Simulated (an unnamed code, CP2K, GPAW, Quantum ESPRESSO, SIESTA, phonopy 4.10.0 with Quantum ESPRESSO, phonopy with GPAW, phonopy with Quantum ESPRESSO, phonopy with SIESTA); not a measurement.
## KBeI3 (Pm-3m): frozen phonons in the unit cell

Is this structure of KBeI3 (Pm-3m) stable at the zone centre, and do the programs agree?

Program: Quantum ESPRESSO 7.5. Level of theory: DFT LDA, scalar-relativistic, plane waves, JTH PAW pseudopotentials (first level). Results are calculated unless marked as measured.

The structure was built from a prototype and need not be the compound's stable phase.

### Step 1. The starting structure

It takes space group Pm-3m (No. 221, cubic). Conventional cell: a = 5.194 Å, b = 5.194 Å, c = 5.194 Å, α = 90.00°, β = 90.00°, γ = 90.00°. Nearest to K lie 12 I at 3.67 Å. Nearest to Be lie 6 I at 2.60 Å. Nearest to I lie 2 Be at 2.60 Å and 4 K at 3.67 Å. Farther neighbours and most contacts between anions are not listed.

### Step 2. A probe with smearing

A cheap run with smearing and empty bands tells whether the crystal has a gap, which sets the smearing width and the k meshes later on.

This step: DFT LDA, scalar-relativistic, plane waves, PAW; PAW set soft_1 (unnamed code).

The input, input.yaml:

```yaml
crystal:
  lattice:
    - [5.194, 0.0, 0.0]
    - [0.0, 5.194, 0.0]
    - [0.0, 0.0, 5.194]
  atoms:
    - { symbol: K, position: [0.0, 0.0, 0.0] }
    - { symbol: Be, position: [0.5, 0.5, 0.5] }
    - { symbol: I, position: [0.5, 0.5, 0.0] }
    - { symbol: I, position: [0.5, 0.0, 0.5] }
    - { symbol: I, position: [0.0, 0.5, 0.5] }
kpoints:
  mp_grid: { grid: [4, 4, 4] }
hamiltonian:
  xc: lda
  pseudopotentials: { kind: paw, paw: { folder: soft_1 }, xc_functional: pbe }
scf:
  occupations: { method: gaussian, width: 0.1 }
output:
  forces: true
  stress: true
  eigenvalues: true
```

The run is started by

```
> dft run input.yaml --threads 4 --pin off --max-ram 9216MiB --backend cpu --events-out ev --progress --plain --runs-dir out
```

Numbers of over 12 decimals in the logs are rounded to 6 here.

Log:

```text
Engine: dft, aarch64-unknown-linux-gnu
Pseudopotentials: kind: paw
Pseudopotential: K, paw, valence charge 9, recommended cutoff 420 eV (normal), soft_1/K.paw
Pseudopotential: Be, paw, valence charge 2, recommended cutoff 420 eV (normal), soft_1/Be.paw
Pseudopotential: I, paw, valence charge 17, recommended cutoff 420 eV (normal), soft_1/I.paw
Functional definition: SPW92
  exchange = slater_x
  correlation = pw_c
Crystal: 5 atoms, lattice volume = 140.122 Å³
Basis set: ecut = 420 eV, 2777 PW (Γ)
Bands: 38, of which v1, the nominal top of the filled ones, is band 31 counted from 1 (30 counted from 0)
Symmetry: 48 space group operations
Space group: Pm-3m (ITA 221), of the structure as read, at distance tolerance 5.2e-5 Å
k-points: 10 of 64
Non-local potential: K, projectors of the file, l = 0: 3, l = 1: 2, l = 2: 2
Non-local potential: Be, projectors of the file, l = 0: 2, l = 1: 2, l = 2: 1
[...]
--- Forces (eV/Å), atoms counted from 1 ---
  atom   1  K     -0.00000000     0.00000000     0.00000000
  atom   2  Be     0.00000000     0.00000000     0.00000000
  atom   3  I      0.00000000    -0.00000000    -0.00000000
  atom   4  I      0.00000000    -0.00000000     0.00000000
  atom   5  I      0.00000000     0.00000000     0.00000000
  max |Σ_I F_I| component: 5.80e-29 eV/Å
--- Stress (GPa, compression-positive) ---
        2.972348       0.000000       0.000000
        0.000000       2.972348      -0.000000
        0.000000       0.000000       2.972348
  P = ⅓ Tr σ = 2.9723 GPa (29.723 kbar)
--- Band table (eV; the first three rows and the last of 10) ---
  k-point 0: bands = [... 27 lower, 5.9508, 6.5594, 6.5594, 6.5594, 7.0363, 10.9752, 11.3985, 11.3985, ... 1 higher]
  k-point 1: bands = [... 27 lower, 5.5895, 5.6218, 6.3444, 6.3444, 8.0434, 11.6629, 12.0503, 12.2500, ... 1 higher]
  k-point 2: bands = [... 27 lower, 5.1511, 5.3457, 6.2454, 6.2454, 10.2222, 10.2851, 12.4166, 12.8396, ... 1 higher]
  k-point 9: bands = [... 27 lower, 6.4756, 7.4703, 7.4703, 7.4703, 10.0593, 10.0593, 10.0593, 10.3351, ... 1 higher]
[key lines of the parts left out:]
SCF converged after 8 iterations
Free energy (F): -23655.438584 eV
Fermi energy:    7.540270 eV
```

The job ended after 4 s (4 threads of Arm Neoverse V1, shared host; peak memory 0.46 GiB; 4.2 s of CPU time).

Numbers from this step:

- pressure: 2.972 GPa
- volume per atom: 28.02 Å³
- gap on the k-mesh: 0 eV

No gap opens on this mesh, so smearing is kept; the start stands at 3.0 GPa.

### Step 3. The level's own cell, Quantum ESPRESSO LDA

A level has its own equilibrium cell, which is sought here; levels that aren't relaxed below take the first one's cell. Plane waves with JTH PAW potentials: the basis doesn't move with the atoms and converges with the cutoff.

This step: DFT LDA, scalar-relativistic, plane waves, JTH PAW pseudopotentials (Quantum ESPRESSO 7.5).

The input, relax.py:

```python
import os
import numpy as np
from ase.io import read, write
from ase.calculators.espresso import Espresso, EspressoProfile
from ase.constraints import FixSymmetry
from ase.optimize import BFGS
from ase.filters import FrechetCellFilter

def calculator(label):
    return Espresso(profile=EspressoProfile(command='mpirun -n 4 pw.x -nk 4', pseudo_dir=os.path.abspath('pseudo')), directory=label,
                    pseudopotentials={'K': 'K.upf', 'Be': 'Be.upf', 'I': 'I.upf'}, kpts=(8, 8, 8),
                    input_data=dict(ecutwfc=68.0, ecutrho=340.0, occupations='smearing', smearing='fd', degauss=0.00735, conv_thr=1e-10,
                                    mixing_beta=0.7, electron_maxstep=200, tprnfor=True, tstress=True, disk_io='none'))

atoms = read('POSCAR')
atoms.set_constraint(FixSymmetry(atoms, symprec=1e-3))
atoms.calc = calculator('relax')
opt = BFGS(FrechetCellFilter(atoms), trajectory='relax.traj')
if not opt.run(fmax=0.002, steps=80):
    raise RuntimeError('relaxation not converged')
print('cell', atoms.cell.cellpar().round(4), 'volume per atom', round(atoms.get_volume() / len(atoms), 4))
```

The input, POSCAR:

```
K  Be I 
 1.0000000000000000
     5.1940000000000000    0.0000000000000000    0.0000000000000000
     0.0000000000000000    5.1940000000000000    0.0000000000000000
     0.0000000000000000    0.0000000000000000    5.1940000000000000
 K   Be  I  
   1   1   3
Direct
  0.0000000000000000  0.0000000000000000  0.0000000000000000
  0.5000000000000000  0.5000000000000000  0.5000000000000000
  0.5000000000000000  0.5000000000000000  0.0000000000000000
  0.5000000000000000  0.0000000000000000  0.5000000000000000
  0.0000000000000000  0.5000000000000000  0.5000000000000000
```

The run is started by

```
> python relax.py
```

Log:

```text
[clock times left out]
Step          Energy          fmax
BFGS:    0   -16885.723067        0.531212
BFGS:    1   -16885.734837        0.498664
BFGS:    2   -16885.827552        0.041601
BFGS:    3   -16885.828340        0.003710
BFGS:    4   -16885.828351        0.000056
cell [ 5.3367  5.3367  5.3367 90.     90.     90.    ] volume per atom 30.3974
```

Relaxation path:

```
step  energy less that of the first step (eV)  volume (Å³)
   1                                   0.0000       140.12
   2                                  -0.0118       140.76
   3                                  -0.1045       150.93
   4                                  -0.1053       151.89
   5                                  -0.1053       151.99
```

```
conventional cell, symmetrised  before  after  change
                         a (Å)   5.194  5.337  +2.7 %
                         b (Å)   5.194  5.337  +2.7 %
                         c (Å)   5.194  5.337  +2.7 %
              volume (Å³/atom)   28.02  30.40  +8.5 %
```

The relaxed structure:

```
CELL_PARAMETERS angstrom
5.33665 0.00000 0.00000
0.00000 5.33665 0.00000
0.00000 0.00000 5.33665
ATOMIC_POSITIONS crystal
K 0.00000 0.00000 0.00000
Be 0.50000 0.50000 0.50000
I 0.50000 0.50000 0.00000
I 0.50000 0.00000 0.50000
I 0.00000 0.50000 0.50000
```

Worked out from the results:

| Item | Value |
| --- | --- |
| volume per atom | 30.40 Å³ |

The cutoff is raised for this step, since the stress converges more slowly than the forces and a low one would shrink the cell.

### Step 4. Displaced cells, Quantum ESPRESSO LDA (own cell)

At the zone centre all cells move alike, so single atoms of the unit cell are moved, by 0.02 Å along the few directions that symmetry leaves unlike.

The input, forces.py:

```python
import os
import numpy as np
from ase.io import read, write
from ase.calculators.espresso import Espresso, EspressoProfile
from glob import glob

def calculator(label):
    return Espresso(profile=EspressoProfile(command='mpirun -n 4 pw.x -nk 4', pseudo_dir=os.path.abspath('pseudo')), directory=label,
                    pseudopotentials={'K': 'K.upf', 'Be': 'Be.upf', 'I': 'I.upf'}, kpts=(8, 8, 8),
                    input_data=dict(ecutwfc=50.0, ecutrho=250.0, occupations='smearing', smearing='fd', degauss=0.00735, conv_thr=1e-10,
                                    mixing_beta=0.7, electron_maxstep=200, tprnfor=True, tstress=False, disk_io='none'))

forces = []
for name in sorted(glob('POSCAR-*')):
    atoms = read(name, format='vasp')
    atoms.calc = calculator(name.replace('POSCAR', 'disp'))
    forces.append(atoms.get_forces())
    print(name, 'energy', round(atoms.get_potential_energy(), 6), 'eV  largest force', round(float(abs(forces[-1]).max()), 5), 'eV/A', flush=True)
np.save('forces.npy', np.array(forces))
```

The input, POSCAR:

```
K  Be I 
 1.0000000000000000
     5.3366519999999982    0.0000000000000000    0.0000000000000000
     0.0000000000000000    5.3366519999999982    0.0000000000000000
     0.0000000000000000    0.0000000000000000    5.3366519999999982
 K   Be  I  
   1   1   3
Direct
  0.0000000000000000  0.0000000000000000  0.0000000000000000
  0.5000000000000000  0.5000000000000000  0.5000000000000000
  0.5000000000000000  0.5000000000000000  0.0000000000000000
  0.5000000000000000  0.0000000000000000  0.5000000000000000
  0.0000000000000000  0.5000000000000000  0.5000000000000000
```

The input, displace.py:

```python
import phonopy
from phonopy.interface.calculator import read_crystal_structure, write_supercells_with_displacements

cell, info = read_crystal_structure('POSCAR', interface_mode='vasp')
ph = phonopy.Phonopy(cell, supercell_matrix=[1, 1, 1], primitive_matrix='P')
ph.generate_displacements(distance=0.02)
write_supercells_with_displacements('vasp', ph.supercell, ph.supercells_with_displacements)
ph.save('phonopy_disp.yaml')
print(len(ph.supercells_with_displacements), 'displaced supercells of', len(ph.supercell), 'atoms')
```

The run is started by

```
> python displace.py
> python forces.py
```

Log:

```text
POSCAR-001 energy -16885.815778 eV  largest force 0.00749 eV/A
POSCAR-002 energy -16885.81628 eV  largest force 0.04274 eV/A
POSCAR-003 energy -16885.815609 eV  largest force 0.0223 eV/A
```

The largest force components lie between 0.0075 and 0.043 eV/Å. The forces are taken at 50 Ry, well under the cutoff of the relaxation, so they carry a larger basis error.

### Step 5. Force constants by phonopy, Quantum ESPRESSO LDA (own cell)

Forces over shifts give the constants, symmetry fills in the rest, and the drift of the forces is removed so that the acoustic modes vanish at Γ.

The input, phonons.py:

```python
import numpy as np
import phonopy

ph = phonopy.load('phonopy_disp.yaml', produce_fc=False, is_nac=False)
f = np.load('forces.npy')
ph.forces = f - f.mean(axis=1, keepdims=True)
ph.produce_force_constants()
ph.symmetrize_force_constants()
ph.run_qpoints([[0, 0, 0]])
print('THz', np.round(ph.qpoints.frequencies[0], 3))
ph.set_irreps([0, 0, 0], degeneracy_tolerance=0.05)
ph.show_irreps()
```

The run is started by

```
> python phonons.py
```

Log:

```text
THz [-7.729 -7.729 -7.729  0.     0.     0.     1.066  1.066  1.066  1.59
  1.59   1.59   2.609  2.609  2.609]

-------------------------------
  Irreducible representations
-------------------------------
q-point: [0. 0. 0.]
Point group: m-3m
Point group at q-point: m-3m

Original rotation matrices:

     1         2         3         4         5         6
 --------  --------  --------  --------  --------  --------
  1  0  0  -1  0  0   0 -1  0   0  1  0  -1  0  0   1  0  0
  0  1  0   0 -1  0   1  0  0  -1  0  0   0 -1  0   0  1  0
  0  0  1   0  0 -1   0  0  1   0  0 -1   0  0  1   0  0 -1

     7         8         9        10        11        12
 --------  --------  --------  --------  --------  --------
  0  1  0   0 -1  0   1  0  0  -1  0  0   0 -1  0   0  1  0
 -1  0  0   1  0  0   0 -1  0   0  1  0  -1  0  0   1  0  0
  0  0  1   0  0 -1   0  0 -1   0  0  1   0  0 -1   0  0  1

    13        14        15        16        17        18
 --------  --------  --------  --------  --------  --------
 -1  0  0   1  0  0   0  1  0   0 -1  0   0  0  1   0  0 -1
  0  1  0   0 -1  0   1  0  0  -1  0  0   1  0  0  -1  0  0
  0  0 -1   0  0  1   0  0 -1   0  0  1   0  1  0   0 -1  0

    19        20        21        22        23        24
 --------  --------  --------  --------  --------  --------
  0  0  1   0  0 -1   0  0  1   0  0 -1   0  0  1   0  0 -1
  0 -1  0   0  1  0  -1  0  0   1  0  0   0  1  0   0 -1  0
  1  0  0  -1  0  0   0 -1  0   0  1  0  -1  0  0   1  0  0

    25        26        27        28        29        30
 --------  --------  --------  --------  --------  --------
  0  0 -1   0  0  1   0  0 -1   0  0  1   0  0 -1   0  0  1
  1  0  0  -1  0  0   0 -1  0   0  1  0  -1  0  0   1  0  0
  0 -1  0   0  1  0  -1  0  0   1  0  0   0  1  0   0 -1  0

    31        32        33        34        35        36
 --------  --------  --------  --------  --------  --------
  0  0 -1   0  0  1   0  1  0   0 -1  0   1  0  0  -1  0  0
[...]
37        38        39        40        41        42
 --------  --------  --------  --------  --------  --------
[...]
43        44        45        46        47        48
 --------  --------  --------  --------  --------  --------
[...]
Transformation matrix:

 1.000  0.000  0.000
 0.000  1.000  0.000
 0.000  0.000  1.000

Rotation matrices after transformation matrix:

     E         i        C4        S4       C4^2       sgh
 --------  --------  --------  --------  --------  --------
[...]
C4        S4       C4^2       sgh       C2        sgd
 --------  --------  --------  --------  --------  --------
[...]
C4^2       sgh       C2        sgd       C3        S6
 --------  --------  --------  --------  --------  --------
[...]
C2        sgd       C3        S6        C4        S4
 --------  --------  --------  --------  --------  --------
[...]
C3        S6        C2        sgd       C3        S6
 --------  --------  --------  --------  --------  --------
[...]
C4        S4        C3        S6        C4        S4
 --------  --------  --------  --------  --------  --------
[...]
0  1  0   0 -1  0   0  0  1   0  0 -1   0  0  1   0  0 -1
  1  0  0  -1  0  0   1  0  0  -1  0  0   0 -1  0   0  1  0

    C3        S6        C2        sgd       C3        S6
 --------  --------  --------  --------  --------  --------
  0 -1  0   0  1  0  -1  0  0   1  0  0   0 -1  0   0  1  0
  0  0  1   0  0 -1   0  0  1   0  0 -1   0  0 -1   0  0  1
 -1  0  0   1  0  0   0  1  0   0 -1  0   1  0  0  -1  0  0

    C2        sgd       C3        S6        C4        S4
 --------  --------  --------  --------  --------  --------
 -1  0  0   1  0  0   0  1  0   0 -1  0   1  0  0  -1  0  0
  0  0 -1   0  0  1   0  0 -1   0  0  1   0  0 -1   0  0  1
  0 -1  0   0  1  0  -1  0  0   1  0  0   0  1  0   0 -1  0

Character table:

  1 (  -7.729): T1u
    ( 3,   0.0) ( 3, 180.0) ( 1,   0.0) ( 1, 180.0) ( 1, 180.0) ( 1,   0.0)
    ( 1,   0.0) ( 1, 180.0) ( 1, 180.0) ( 1,   0.0) ( 1, 180.0) ( 1,   0.0)
    ( 1, 180.0) ( 1,   0.0) ( 1, 180.0) ( 1,   0.0) ( 0,   0.0) ( 0,   0.0)
    ( 1, 180.0) ( 1,   0.0) ( 0,   0.0) ( 0,   0.0) ( 1,   0.0) ( 1, 180.0)
    ( 0,   0.0) ( 0,   0.0) ( 1, 180.0) ( 1,   0.0) ( 0,   0.0) ( 0,   0.0)
    ( 1,   0.0) ( 1, 180.0) ( 0,   0.0) ( 0,   0.0) ( 1,   0.0) ( 1, 180.0)
    ( 0,   0.0) ( 0,   0.0) ( 1, 180.0) ( 1,   0.0) ( 0,   0.0) ( 0,   0.0)
    ( 1, 180.0) ( 1,   0.0) ( 0,   0.0) ( 0,   0.0) ( 1,   0.0) ( 1, 180.0)

  4 (  -0.000): T1u
    ( 3,   0.0) ( 3, 180.0) ( 1,   0.0) ( 1, 180.0) ( 1, 180.0) ( 1,   0.0)
    ( 1,   0.0) ( 1, 180.0) ( 1, 180.0) ( 1,   0.0) ( 1, 180.0) ( 1,   0.0)
    ( 1, 180.0) ( 1,   0.0) ( 1, 180.0) ( 1,   0.0) ( 0,   0.0) ( 0,   0.0)
    ( 1, 180.0) ( 1,   0.0) ( 0,   0.0) ( 0,   0.0) ( 1,   0.0) ( 1, 180.0)
    ( 0,   0.0) ( 0,   0.0) ( 1, 180.0) ( 1,   0.0) ( 0,   0.0) ( 0,   0.0)
    ( 1,   0.0) ( 1, 180.0) ( 0,   0.0) ( 0,   0.0) ( 1,   0.0) ( 1, 180.0)
    ( 0,   0.0) ( 0,   0.0) ( 1, 180.0) ( 1,   0.0) ( 0,   0.0) ( 0,   0.0)
    ( 1, 180.0) ( 1,   0.0) ( 0,   0.0) ( 0,   0.0) ( 1,   0.0) ( 1, 180.0)

  7 (   1.066): T2u
[...]
10 (   1.590): T1u
[...]
13 (   2.609): T1u
    ( 3,   0.0) ( 3, 180.0) ( 1,   0.0) ( 1, 180.0) ( 1, 180.0) ( 1,   0.0)
    ( 1,   0.0) ( 1, 180.0) ( 1, 180.0) ( 1,   0.0) ( 1, 180.0) ( 1,   0.0)
    ( 1, 180.0) ( 1,   0.0) ( 1, 180.0) ( 1,   0.0) ( 0,   0.0) ( 0,   0.0)
    ( 1, 180.0) ( 1,   0.0) ( 0,   0.0) ( 0,   0.0) ( 1,   0.0) ( 1, 180.0)
    ( 0,   0.0) ( 0,   0.0) ( 1, 180.0) ( 1,   0.0) ( 0,   0.0) ( 0,   0.0)
    ( 1,   0.0) ( 1, 180.0) ( 0,   0.0) ( 0,   0.0) ( 1,   0.0) ( 1, 180.0)
    ( 0,   0.0) ( 0,   0.0) ( 1, 180.0) ( 1,   0.0) ( 0,   0.0) ( 0,   0.0)
    ( 1, 180.0) ( 1,   0.0) ( 0,   0.0) ( 0,   0.0) ( 1,   0.0) ( 1, 180.0)
```

Worked out from the results:

```yaml
highest_optical_zone_centre_mode_no_lo_to_term: 87.04 cm⁻¹
lowest_optical_zone_centre_mode: -257.8 cm⁻¹
```

No LO-TO term; unit eigenvectors of the mass-weighted matrix. Modes at Γ, with each element's share of the kinetic energy (negative means imaginary):

```
mode  frequency (cm⁻¹)  symmetry  K %  Be %  I %
   1            -257.8       T1u    0    97    3
   2            -257.8       T1u    0    97    3
   3            -257.8       T1u    0    97    3
   4               0.0       T1u    9     2   89
   5               0.0       T1u    9     2   89
   6               0.0       T1u    9     2   89
   7              35.5       T2u    0     0  100
   8              35.5       T2u    0     0  100
   9              35.5       T2u    0     0  100
  10              53.0       T1u   90     0   10
  11              53.0       T1u   90     0   10
  12              53.0       T1u   90     0   10
  13              87.0       T1u    1     0   98
  14              87.0       T1u    1     0   98
  15              87.0       T1u    1     0   98
```

Displacements in mode 1 (-257.8 cm⁻¹), the largest set to 1:
```
K1   0.00  0.00  0.00
Be2  0.00  1.00 -0.58
I3   0.00 -0.02  0.02
I4   0.00 -0.04  0.01
I5   0.00 -0.02  0.01
```

Displacements in mode 11 (53.0 cm⁻¹), the largest set to 1:
```
K1  -0.50  1.00 -0.02
Be2  0.07 -0.14  0.00
I3   0.04 -0.07  0.00
I4   0.04 -0.15  0.00
I5   0.08 -0.07  0.00
```

The lowest optical mode at Γ is imaginary, 258i cm⁻¹.

### Step 6. The level's own cell, GPAW LDA

A level has its own equilibrium cell, which is sought here; levels that aren't relaxed below take the first one's cell. Plane waves don't move with the atoms and converge with the cutoff; the PAW setups add fixed atomic parts.

This step: DFT LDA, scalar-relativistic, plane waves, GPAW PAW setups (GPAW 26.7.0).

The input, relax.py:

```python
import os
import numpy as np
from ase.io import read, write
from gpaw import GPAW, PW, FermiDirac
from ase.constraints import FixSymmetry
from ase.optimize import BFGS
from ase.filters import FrechetCellFilter

def calculator(label):
    return GPAW(mode=PW(850), xc='LDA', kpts={'size': (8, 8, 8), 'gamma': True}, occupations=FermiDirac(0.1),
                convergence={'forces': 1e-4, 'density': 1e-7}, maxiter=200, txt=label + '.txt')

atoms = read('POSCAR')
atoms.set_constraint(FixSymmetry(atoms, symprec=1e-3))
atoms.calc = calculator('relax')
opt = BFGS(FrechetCellFilter(atoms), trajectory='relax.traj')
if not opt.run(fmax=0.002, steps=80):
    raise RuntimeError('relaxation not converged')
print('cell', atoms.cell.cellpar().round(4), 'volume per atom', round(atoms.get_volume() / len(atoms), 4))
```

POSCAR is that of step 4.

The run is started by

```
> mpirun -n 4 gpaw python relax.py
```

Log:

```text
[clock times left out]
Step          Energy          fmax
BFGS:    0      -14.831582        0.016431
BFGS:    1      -14.831594        0.015591
BFGS:    2      -14.831700        0.000078
cell [ 5.3416  5.3416  5.3416 90.     90.     90.    ] volume per atom 30.4812
cell [ 5.3416  5.3416  5.3416 90.     90.     90.    ] volume per atom 30.4812
cell [ 5.3416  5.3416  5.3416 90.     90.     90.    ] volume per atom 30.4812
cell [ 5.3416  5.3416  5.3416 90.     90.     90.    ] volume per atom 30.4812
```

Little changed from the start: no atom moved by 0.005 Å and no cell edge by 0.1 %.

Worked out from the results:

```
volume per atom : 30.48 Å³
```

Its volume is 0.3 % above that of the first level. The cutoff is raised for this step, since the stress converges more slowly than the forces and a low one would shrink the cell.

[end of part 1 of 3]

[Host names and launcher messages were left out of these logs when they were recorded.]

[Logs are printed without paths, hosts, clocks, repeated set-up lines and the standing remarks that a program may print on its own settings, such as how far it seeks lower states.]

[Hosts, paths, dates, database ids (printed as entryN), source tags and the programs' standing remarks are cut or masked in the printed files.]
